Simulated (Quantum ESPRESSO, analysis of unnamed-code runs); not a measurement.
# Vibrations at Ca_In in InP (F-43m) from displaced atoms (Quantum ESPRESSO)

Aim: the highest vibrational modes at Ca_In in InP (F-43m), charge −1, from forces under small displacements. Model: a cell of 64 host atoms with 1 In taken out and 1 Ca put in.

Program: Quantum ESPRESSO 7.5. Level of theory: Quantum ESPRESSO plane-wave DFT, PBE, GBRV 1.5 PBE potentials; relaxation and finite-displacement force constants of a defect supercell. Results are calculated unless marked as measured.

## (1) The structure

The cell holds 64 atoms: 31 In, 32 P and 1 Ca. Its edges and angles: a = 11.874 Å, b = 11.874 Å, c = 11.874 Å, α = 90.0°, β = 90.0°, γ = 90.0°. It derives from InP. Nearest the centre at fractional (0.500, 0.500, 0.500): Ca57 at 0.04 Å, P8 at 2.56 Å, P53 at 2.57 Å, P31 at 2.59 Å, P46 at 2.59 Å, In59 at 4.17 Å, In42 at 4.18 Å, In27 at 4.18 Å. The cell carries charge −1.

The host's cell was relaxed beforehand at this level; the supercell's shortest repeat is 11.9 Å, and it is sampled at the zone centre.

## (2) Relaxation

Harmonic modes want a structure without forces; the start is slightly displaced and has no symmetry.

The input, pw.in:

```
&CONTROL
  calculation = 'relax'
  prefix = 'pwscf'
  outdir = './tmp'
  pseudo_dir = './pseudo'
  tprnfor = .true.
  disk_io = 'low'
  nstep = 90
  forc_conv_thr = 0.00047
  etot_conv_thr = 0.0001
/
&SYSTEM
  ibrav = 0
  nat = 64
  ntyp = 3
  ecutwfc = 45
  ecutrho = 360
  nbnd = 295
  occupations = 'smearing'
  smearing = 'fd'
  degauss = 0.00073499
  tot_charge = -1
  nosym = .true.
/
&ELECTRONS
  conv_thr = 6d-08
  electron_maxstep = 100
  mixing_beta = 0.5
/
&IONS
  ion_dynamics = 'bfgs'
/
ATOMIC_SPECIES
In   114.8180 in_pbe_v1.4.uspp.F.UPF
P     30.9738 p_pbe_v1.5.uspp.F.UPF
Ca    40.0780 ca_pbe_v1.uspp.F.UPF
CELL_PARAMETERS angstrom
  11.8742398762    0.0000000000    0.0000000000
   0.0000000000    0.0000000000  -11.8742398762
   0.0000000000   11.8742398762    0.0000000000
ATOMIC_POSITIONS crystal
In    -0.0010130309    0.0003137400   -0.0016729816
In     0.0005311227    0.2498614146    0.2514350980
In     0.2493018745   -0.0009458447    0.2490086350
In     0.2520651213    0.2515579886    0.0003445721
P      0.1237894823    0.1247437110    0.3770212061
P      0.1228119001    0.3764694321    0.1248942717
P      0.3742050589    0.1259010851    0.1243835321
P      0.3756990491    0.3757445924    0.3749203074
In     0.0005174704    0.0020755308    0.5010483054
In    -0.0003243114    0.2502187364    0.7487610819
In     0.2483711563    0.0000478587    0.7500261369
In     0.2496155488    0.2505004830    0.4986762186
P      0.1236213910    0.1247160420    0.8732880478
P      0.1235986262    0.3740947787    0.6264783634
P      0.3724762805    0.1263917311    0.6253437637
P      0.3750417592    0.3775118616    0.8750551176
In    -0.0002948684    0.4987847636   -0.0003231239
In    -0.0014924494    0.7513882650    0.2509323231
In     0.2495815005    0.4981699065    0.2489382817
In     0.2507177888    0.7491891064    0.0030718587
P      0.1260674276    0.6257662952    0.3760619832
P      0.1249115374    0.8755009383    0.1267058636
P      0.3752384989    0.6242304141    0.1249731897
P      0.3745390331    0.8746938144    0.3748075306
In     0.0001301428    0.4988684121    0.4989073329
In    -0.0016402918    0.7516200933    0.7484827043
In     0.2512215169    0.5012266508    0.7495444655
In     0.2485649337    0.7513325156    0.5005319892
P      0.1233930615    0.6265117276    0.8757756198
P      0.1245926836    0.8755625649    0.6249914586
P      0.3749316664    0.6256529607    0.6266911906
P      0.3734091944    0.8752586685    0.8726797516
In     0.4995550153    0.0005864518    0.0003348731
In     0.4993953653    0.2506565807    0.2490888060
In     0.7502024046   -0.0001268820    0.2495195237
In     0.7524016534    0.2519909778    0.0006052406
P      0.6271898618    0.1261892297    0.3754393675
P      0.6261458194    0.3757771679    0.1250223033
P      0.8741997270    0.1249392142    0.1237450585
P      0.8763501707    0.3744683987    0.3745893816
In     0.5023693888   -0.0003253122    0.4984656820
In     0.4996128970    0.2512958899    0.7486619066
In     0.7499806912    0.0006715249    0.7505480731
In     0.7500687082    0.2496253723    0.5009123220
P      0.6260973378    0.1243835323    0.8755828528
P      0.6273074749    0.3748364470    0.6257872149
P      0.8758968285    0.1254266018    0.6238389274
P      0.8760020273    0.3730440495    0.8757968342
In     0.5000132299    0.4975401622   -0.0018472691
In     0.5013805846    0.7482620062    0.2486625618
In     0.7500409325    0.5005310074    0.2477085749
In     0.7493571330    0.7510005719    0.0020096210
P      0.6246796207    0.6254787331    0.3746503850
P      0.6238453062    0.8736397386    0.1252767591
P      0.8757882328    0.6264524918    0.1238283472
P      0.8751502920    0.8757960497    0.3741074206
Ca     0.4978781447    0.4988420912    0.5024639366
In     0.4987697225    0.7483041183    0.7511472864
In     0.7469814236    0.5004901028    0.7493065517
In     0.7508189002    0.7502910898    0.4998465602
P      0.6249262630    0.6222714290    0.8773411929
P      0.6243370189    0.8715986625    0.6238299327
P      0.8737623486    0.6249537888    0.6242756563
P      0.8756104554    0.8745061024    0.8762999176
K_POINTS gamma
```

Command:

```console
OMP_NUM_THREADS=1 mpirun -n 4 pw.x -in pw.in > pw.out
```

The log of the run:

```text
[shortened: banners, details of potentials and solvers, and blank lines are left out]
     gamma-point specific algorithms are used
     one sub-group per band group will be used
     scalapack distributed-memory algorithm (size of sub-group:  2*  2 procs)
     bravais-lattice index     =            0
     lattice parameter (alat)  =      22.4391  a.u.
     unit-cell volume          =   11298.3248 (a.u.)^3
     number of atoms/cell      =           64
     number of atomic types    =            3
     number of electrons       =       574.00
     number of Kohn-Sham states=          295
     kinetic-energy cutoff     =      45.0000  Ry
     charge density cutoff     =     360.0000  Ry
     scf convergence threshold =      6.0E-08
     mixing beta               =       0.5000
     number of iterations used =            8  plain     mixing
     energy convergence thresh.=      1.0E-04
     force convergence thresh. =      4.7E-04
     Exchange-correlation= SLA  PW   PBE  PBE
                           (   1   4   3   4   0   0   0)
     nstep                     =           90
     crystal axes: (cart. coord. in units of alat)
               a(1) = (   1.000000   0.000000   0.000000 )
               a(2) = (   0.000000   0.000000  -1.000000 )
               a(3) = (   0.000000   1.000000   0.000000 )
     PseudoPot. # 1 for In read from file:
     in_pbe_v1.4.uspp.F.UPF
     Pseudo is Ultrasoft + core correction, Zval = 13.0
[...]
PseudoPot. # 2 for P  read from file:
     p_pbe_v1.5.uspp.F.UPF
     Pseudo is Ultrasoft + core correction, Zval =  5.0
[...]
PseudoPot. # 3 for Ca read from file:
     ca_pbe_v1.uspp.F.UPF
     Pseudo is Ultrasoft + core correction, Zval = 10.0
[...]
atomic species   valence    mass     pseudopotential
     In               13.00   114.81800     In( 1.00)
     P                 5.00    30.97380     P ( 1.00)
     Ca               10.00    40.07800     Ca( 1.00)
     No symmetry found
     site n.     atom                  positions (alat units)
         1        In     tau(   1) = (  -0.0010130  -0.0016730  -0.0003137  )
         2        In     tau(   2) = (   0.0005311   0.2514351  -0.2498614  )
         3        In     tau(   3) = (   0.2493019   0.2490086   0.0009458  )
         4        In     tau(   4) = (   0.2520651   0.0003446  -0.2515580  )
[...]
number of k points=     1  Fermi-Dirac smearing, width (Ry)=  0.0007
                       cart. coord. in units 2pi/alat
        k(    1) = (   0.0000000   0.0000000   0.0000000), wk =   2.0000000
     Dense  grid:   651820 G-vectors     FFT dimensions: ( 135, 135, 135)
     Smooth grid:   230332 G-vectors     FFT dimensions: (  96,  96,  96)
     starting charge     526.4894, renormalised to     574.0000
     Self-consistent Calculation
     iteration #  1     ecut=    45.00 Ry     beta= 0.50
     total energy              =   -4683.18217582 Ry
     estimated scf accuracy    <      76.79982698 Ry
     iteration #  2     ecut=    45.00 Ry     beta= 0.50
     total energy              =   -4707.62981985 Ry
     estimated scf accuracy    <       8.77982594 Ry
     iteration #  3     ecut=    45.00 Ry     beta= 0.50
     total energy              =   -4708.53446348 Ry
     estimated scf accuracy    <       6.57243778 Ry
[...]
estimated scf accuracy    <       0.00169293 Ry
     iteration # 10     ecut=    45.00 Ry     beta= 0.50
     total energy              =   -4709.68169078 Ry
     estimated scf accuracy    <       0.00008137 Ry
[... 142 further cycles ...]
     iteration #  7     ecut=    45.00 Ry     beta= 0.50
     total energy              =   -4709.71715221 Ry
     estimated scf accuracy    <          1.3E-09 Ry
     iteration #  8     ecut=    45.00 Ry     beta= 0.50
     End of self-consistent calculation
          k = 0.0000 0.0000 0.0000 ( 28778 PWs)   bands (ev):
   -33.0425 -14.1383 -14.1373 -14.1366  -7.8422  -7.8420  -7.8418  -7.8020
    -7.8019  -7.8017  -7.8000  -7.7992  -7.7990  -7.7990  -7.7832  -7.7829
    -7.7826  -7.7792  -7.7788  -7.7647  -7.7623  -7.7622  -7.7621  -7.7591
    -7.7589  -7.7588  -7.7508  -7.7506  -7.7505  -7.7399  -7.7395  -7.7129
[...]
the Fermi energy is     6.7943 ev
!    total energy              =   -4709.71715221 Ry
     estimated scf accuracy    <          1.8E-10 Ry
     smearing contrib. (-TS)   =      -0.00000000 Ry
     internal energy E=F+TS    =   -4709.71715221 Ry
     The total energy is F=E-TS. E is the sum of the following terms:
     one-electron contribution =   -1826.98630721 Ry
     hartree contribution      =    1290.18778255 Ry
     xc contribution           =   -1374.17425050 Ry
     ewald contribution        =   -2798.74437706 Ry
     convergence has been achieved in   8 iterations
     Forces acting on atoms (cartesian axes, Ry/au):
     atom    1 type  1   force =    -0.00010858    0.00004871    0.00005213
     atom    2 type  1   force =    -0.00009779    0.00034888   -0.00052750
     atom    3 type  1   force =     0.00008624    0.00021038    0.00035989
     atom    4 type  1   force =     0.00037274    0.00003618   -0.00032944
[...]
Total force =     0.002083     Total SCF correction =     0.000046
     Energy error            =      1.0E-05 Ry
     Gradient error          =      5.3E-04 Ry/Bohr
     number of scf cycles    =  16
     number of bfgs steps    =  15
     energy             old  =   -4709.7171421284 Ry
     energy             new  =   -4709.7171522131 Ry
     CASE: energy            _new < energy            _old
     new trust radius        =       0.0018995027 bohr
     new conv_thr            =       0.0000000006 Ry
ATOMIC_POSITIONS (crystal)
In              -0.0000005683       -0.0000206661       -0.0002035838
In              -0.0003818704        0.2500003586        0.2499839521
In               0.2501989918       -0.0000640281        0.2501718540
In               0.2499984683        0.2504138644       -0.0005419219
[...]
Self-consistent Calculation
     iteration #  1     ecut=    45.00 Ry     beta= 0.50
     total energy              =   -4709.71715429 Ry
     estimated scf accuracy    <       0.00000976 Ry
     iteration #  2     ecut=    45.00 Ry     beta= 0.50
     total energy              =   -4709.71715510 Ry
     estimated scf accuracy    <       0.00002692 Ry
     iteration #  3     ecut=    45.00 Ry     beta= 0.50
     total energy              =   -4709.71715902 Ry
     estimated scf accuracy    <       0.00000026 Ry
[...]
estimated scf accuracy    <       0.00000002 Ry
     iteration #  6     ecut=    45.00 Ry     beta= 0.50
     total energy              =   -4709.71715919 Ry
     estimated scf accuracy    <          4.1E-09 Ry
     iteration #  7     ecut=    45.00 Ry     beta= 0.50
     total energy              =   -4709.71715919 Ry
     estimated scf accuracy    <          1.3E-09 Ry
     iteration #  8     ecut=    45.00 Ry     beta= 0.50
     End of self-consistent calculation
          k = 0.0000 0.0000 0.0000 ( 28778 PWs)   bands (ev):
   -33.0408 -14.1367 -14.1358 -14.1351  -7.8421  -7.8419  -7.8418  -7.8019
    -7.8018  -7.8016  -7.7998  -7.7991  -7.7989  -7.7988  -7.7830  -7.7828
    -7.7825  -7.7790  -7.7787  -7.7646  -7.7624  -7.7623  -7.7622  -7.7592
    -7.7590  -7.7590  -7.7507  -7.7506  -7.7504  -7.7399  -7.7396  -7.7130
[...]
the Fermi energy is     6.7942 ev
!    total energy              =   -4709.71715919 Ry
     estimated scf accuracy    <          1.3E-10 Ry
     smearing contrib. (-TS)   =      -0.00000000 Ry
     internal energy E=F+TS    =   -4709.71715919 Ry
     The total energy is F=E-TS. E is the sum of the following terms:
     one-electron contribution =   -1826.94823161 Ry
     hartree contribution      =    1290.16917744 Ry
     xc contribution           =   -1374.17412968 Ry
     ewald contribution        =   -2798.76397534 Ry
     convergence has been achieved in   8 iterations
     Forces acting on atoms (cartesian axes, Ry/au):
     atom    1 type  1   force =    -0.00003089    0.00010407    0.00002607
     atom    2 type  1   force =    -0.00004953    0.00025085   -0.00040667
     atom    3 type  1   force =     0.00005863    0.00023037    0.00020524
     atom    4 type  1   force =     0.00019512    0.00004746   -0.00026705
[...]
Total force =     0.001752     Total SCF correction =     0.000041
     Energy error            =      7.0E-06 Ry
     Gradient error          =      4.1E-04 Ry/Bohr
     bfgs converged in  17 scf cycles and  16 bfgs steps
     (criteria: energy <  1.0E-04 Ry, force <  4.7E-04 Ry/Bohr)
     End of BFGS Geometry Optimization
     Final energy             =   -4709.7171591877 Ry
Begin final coordinates
ATOMIC_POSITIONS (crystal)
In              -0.0000005683       -0.0000206661       -0.0002035838
In              -0.0003818704        0.2500003586        0.2499839521
In               0.2501989918       -0.0000640281        0.2501718540
In               0.2499984683        0.2504138644       -0.0005419219
[...]
End final coordinates
   JOB DONE.
```

Wall time 40 min (4 MPI ranks of Arm Neoverse V1, shared host); peak memory 3.8 GiB.

Relaxation path:

```tsv
step	energy less that of the first step (eV)
0	0.0000
1	-0.1888
2	-0.3336
3	-0.4363
4	-0.4502
5	-0.4624
6	-0.4716
7	-0.4751
8	-0.4769
9	-0.4783
10	-0.4794
11	-0.4800
12	-0.4805
13	-0.4808
14	-0.4810
15	-0.4812
16	-0.4812
```

The atoms that moved most (Å):

```tsv
atom	dx	dy	dz	length
P8	-0.089	-0.080	0.087	0.148
P53	0.081	-0.075	-0.071	0.131
P31	-0.083	0.063	-0.077	0.130
P46	0.052	0.071	0.078	0.118
In59	0.050	0.025	0.034	0.066
In42	0.033	0.031	0.033	0.056
P32	0.009	0.049	-0.020	0.054
In27	-0.036	0.023	-0.020	0.047
```

First to last step the energy falls by 0.481 eV; the largest move, 0.15 Å, is that of P8.

## (3) Displaced atoms

Forces at +u and −u give one row of force constants by a central difference; the threshold is tighter, since small differences of forces are read.

5 atoms, those nearest to the centre (P8, P31, P46, P53 and Ca57) are moved by ±0.015 Å along x, y and z, one at a time: 30 runs. The first:

The input, pw.in:

```
&CONTROL
  calculation = 'scf'
  prefix = 'pwscf'
  outdir = './tmp'
  pseudo_dir = './pseudo'
  tprnfor = .true.
  disk_io = 'low'
/
&SYSTEM
  ibrav = 0
  nat = 64
  ntyp = 3
  ecutwfc = 45
  ecutrho = 360
  nbnd = 295
  occupations = 'smearing'
  smearing = 'fd'
  degauss = 0.00073499
  tot_charge = -1
  nosym = .true.
/
&ELECTRONS
  conv_thr = 1d-09
  electron_maxstep = 100
  mixing_beta = 0.5
  startingpot = 'file'
  startingwfc = 'file'
/
ATOMIC_SPECIES
In   114.8180 in_pbe_v1.4.uspp.F.UPF
P     30.9738 p_pbe_v1.5.uspp.F.UPF
Ca    40.0780 ca_pbe_v1.uspp.F.UPF
CELL_PARAMETERS angstrom
  11.8742398762    0.0000000000    0.0000000000
   0.0000000000    0.0000000000  -11.8742398762
   0.0000000000   11.8742398762    0.0000000000
ATOMIC_POSITIONS crystal
In    -0.0000005683   -0.0000206661   -0.0002035838
In    -0.0003818704    0.2500003586    0.2499839521
[... 5 atom lines left out ...]
P      0.3694945475    0.3684462697    0.3681567635
[... 22 atom lines left out ...]
P      0.3679202437    0.6321404136    0.6319960558
[... 14 atom lines left out ...]
P      0.6316864117    0.3682488817    0.6317931552
[... 3 atom lines left out ...]
In     0.5023492600    0.7510352365    0.2486260661
[... 2 atom lines left out ...]
P      0.6315106145    0.6314490438    0.3683680603
[... 3 atom lines left out ...]
Ca     0.4996121028    0.5000901932    0.5004409912
[... 6 atom lines left out ...]
P      0.8746702672    0.8751552899    0.8749768391
K_POINTS gamma
```

The log of the run:

```text
[shortened: banners, details of potentials and solvers, and blank lines are left out]
[banner, memory and clock lines left out]
     gamma-point specific algorithms are used
     one sub-group per band group will be used
     bravais-lattice index     =            0
     lattice parameter (alat)  =      22.4391  a.u.
     unit-cell volume          =   11298.3248 (a.u.)^3
     number of atoms/cell      =           64
     number of atomic types    =            3
     number of electrons       =       574.00
     number of Kohn-Sham states=          295
     kinetic-energy cutoff     =      45.0000  Ry
     charge density cutoff     =     360.0000  Ry
     scf convergence threshold =      1.0E-09
     mixing beta               =       0.5000
     number of iterations used =            8  plain     mixing
     Exchange-correlation= SLA  PW   PBE  PBE
                           (   1   4   3   4   0   0   0)
     crystal axes: (cart. coord. in units of alat)
[...]
The initial density is read from file :
     ./tmp/pwscf.save/charge-density
     Self-consistent Calculation
     iteration #  1     ecut=    45.00 Ry     beta= 0.50
     total energy              =   -4709.71484216 Ry
     estimated scf accuracy    <       0.00656259 Ry
     iteration #  2     ecut=    45.00 Ry     beta= 0.50
[...]
total energy              =   -4709.71707952 Ry
     estimated scf accuracy    <          1.7E-09 Ry
     iteration # 11     ecut=    45.00 Ry     beta= 0.50
[...]
k = 0.0000 0.0000 0.0000 ( 28778 PWs)   bands (ev):
   -33.0322 -14.1299 -14.1282 -14.1271  -7.8423  -7.8420  -7.8419  -7.8020
[...]
the Fermi energy is     6.7949 ev
!    total energy              =   -4709.71707952 Ry
     estimated scf accuracy    <          9.0E-10 Ry
[...]
convergence has been achieved in  11 iterations
     Forces acting on atoms (cartesian axes, Ry/au):
     atom    1 type  1   force =    -0.00005123    0.00010936    0.00002155
[...]
Total force =     0.006902     Total SCF correction =     0.000110
```

It took 2.4 min on 4 MPI ranks; peak memory 3.9 GiB.

Force on Ca57 when it is itself moved (eV/Å):

```tsv
move	Fx	Fy	Fz
−x	0.1049	-0.0023	-0.0007
+x	-0.1039	-0.0023	-0.0014
−y	0.0005	0.1022	-0.0012
+y	0.0005	-0.1067	-0.0008
−z	0.0009	-0.0025	0.1033
+z	0.0001	-0.0021	-0.1054
```

The 30 runs took 86 min together.

## (4) The modes

The force constants among the moved atoms are symmetrised, corrected on the diagonal by the sum over all atoms, weighted by the masses and diagonalised.

Frequencies (cm⁻¹): 118, 118, 118, 270, 291, 291, 291, 299, 299, 299, 301, 301, 316, 316, 316.

The highest, neighbours within 1.3 cm⁻¹ together:

```tsv
mode (cm⁻¹)	modes	mostly on	share
316	3	Ca57 and 4 P	1.00
301	2	4 P atoms	1.00
299	3	4 P atoms	1.00
291	3	4 P atoms	1.00
270	1	4 P atoms	1.00
```

## (5) Summary of results

```
atoms displaced      : 5
highest modes        : 316 (3 modes), 301 (2 modes), 299 (3 modes), 291 (3 modes) cm⁻¹
highest mode lies on : Ca57 and 4 P, share 1.00
```

**Reading.** The highest mode lies at 316 cm⁻¹, with a share of 1.00 on Ca57 and 4 P. In the relaxed cell the nearest neighbours of Ca57 are P46 at 2.71 Å, P31 at 2.71 Å and P8 at 2.71 Å. The host's spectrum isn't part of this session; modes inside it are discrete here only because the other atoms are held. The runs told in this session's steps took 2.1 h of wall time together, on 4 MPI ranks. Limits: harmonic modes at zero temperature, one cell at the zone centre, and PBE's own bond lengths, which move frequencies by a few per cent; hydrogen in a bridge or a short hydrogen bond is strongly anharmonic, and modes on the outer displaced atoms depend on the cut.

[Logs are printed without paths, hosts, clocks, repeated set-up lines and the standing remarks that a program may print on its own settings, such as how far it seeks lower states.]

[Hosts, paths, dates, database ids (printed as entryN), source tags and the programs' standing remarks are cut or masked in the printed files.]
